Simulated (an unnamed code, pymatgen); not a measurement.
## What cell gives these lines?

A single-phase powder gives the lines below with neutrons of λ = 1.225 Å. It contains Ru, Se, Ti and S.

Simulated with pymatgen: kinematic powder neutron diffraction, constant wavelength, bound coherent scattering lengths of natural elements, Lorentz factor 1/(sin² θ cos θ), nuclear scattering alone; isotropic B of 1.45 Å² (Ru), 1.49 Å² (Se), 1.82 Å² (Ti) and 1.78 Å² (S). Listed are lines of intensity 0.1 or more between 0° and 45°, the first 28.

```
2θ (°)   d (Å)      I
11.989  5.8649    1.1
12.665  5.5529  100.0
17.091  4.1220   71.0
24.066  2.9380   35.0
24.112  2.9325   32.4
24.418  2.8963   10.2
25.489  2.7765    5.4
26.825  2.6405    0.2
27.035  2.6204   33.0
27.531  2.5740   88.5
27.770  2.5524   42.2
27.817  2.5481    7.0
28.732  2.4686   13.8
32.044  2.2191   47.7
33.117  2.1492   25.6
34.180  2.0842   31.3
34.577  2.0610    6.0
34.982  2.0379   10.5
35.731  1.9965   30.9
36.151  1.9741   14.7
36.517  1.9550    4.2
38.250  1.8695    1.4
39.341  1.8196   17.3
40.080  1.7874    6.2
40.689  1.7617    6.5
41.129  1.7437    5.0
42.067  1.7065    0.2
42.306  1.6973   20.2
```

Find the lattice, the cell and the symmetry.

The lines index on monoclinic axes, where 1/d² = h²a*² + k²b*² + l²c*² + 2hl a*c* cos β*. Least squares over the listed lines gives a*² = 0.032431, b*² = 0.086777, c*² = 0.029072 and 2a*c* cos β* = 0.002648 Å⁻².

```
2θ (°)  1/d² obs     hkl  1/d² calc
11.989   0.02907     001    0.02907
12.665   0.03243     100    0.03243
17.091   0.05886  1 0 -1    0.05885
24.066   0.11585     011    0.11585
24.112   0.11629     002    0.11629
24.418   0.11921     110    0.11921
25.489   0.12972     200    0.12972
26.825   0.14342  1 0 -2    0.14342
27.035   0.14563  1 1 -1    0.14563
27.531   0.15092     111    0.15093
27.770   0.15350  2 0 -1    0.15350
27.817   0.15401     102    0.15401
28.732   0.16409     201    0.16409
32.044   0.20306     012    0.20306
```

(The table shows the first 14 lines; the rest index alike.) Cell: a = 5.5581 Å, b = 3.3947 Å, c = 5.8704 Å, β = 92.47°; volume 110.7 Å³. Other choices of a and c in the same plane describe the same lattice.

In the true structure no condition holds for general hkl: the lattice is primitive. The space group sets no further condition on zones or rows. Absences alone leave P2, Pm and P2/m; intensities must choose among them. The listed lines don't settle it: they also obey conditions that the true group lacks (for one, 0k0: k=2n), since the lines that break them are weak, overlapped or out of range. Groups such as P2_1 and P2_1/m, each with conditions of its own, can't be excluded from this list.

The lines alone don't give the cell's content. In the model, 1 formula unit of TiRuSe2S2 fills the cell, 18.4 Å³ a site, density 5.57 g/cm³.

The pattern was computed from this structure, TiRuSe2S2, P2/m (no. 10):

| site | atom | x | y | z |
| --- | --- | --- | --- | --- |
| 1e | Ru | 1/2 | 1/2 | 0 |
| 2m | Se | 0.3331 | 0 | 0.7282 |
| 1a | Ti | 0 | 0 | 0 |
| 2n | S | 0.8279 | 1/2 | 0.7531 |

A made-up structure: cell and coordinates come from a PBEsol relaxation of a made-up starting structure.

What the underlying runs cost (TiRuSe2S2), all on 4 threads of Arm Neoverse V1, shared host:

| program | run | level | atoms | k-mesh | cutoff | wall time |
| --- | --- | --- | --- | --- | --- | --- |
| pymatgen | neutron powder pattern | – | – | – | – | 1.6 s |
| unnamed code | cell relaxation | PBEsol | 6 | 5×8×5 | 420 eV | 47 s |

[Logs are printed without paths, hosts, clocks, repeated set-up lines and the standing remarks that a program may print on its own settings, such as how far it seeks lower states.]

[A formula made up here can match a known compound.]
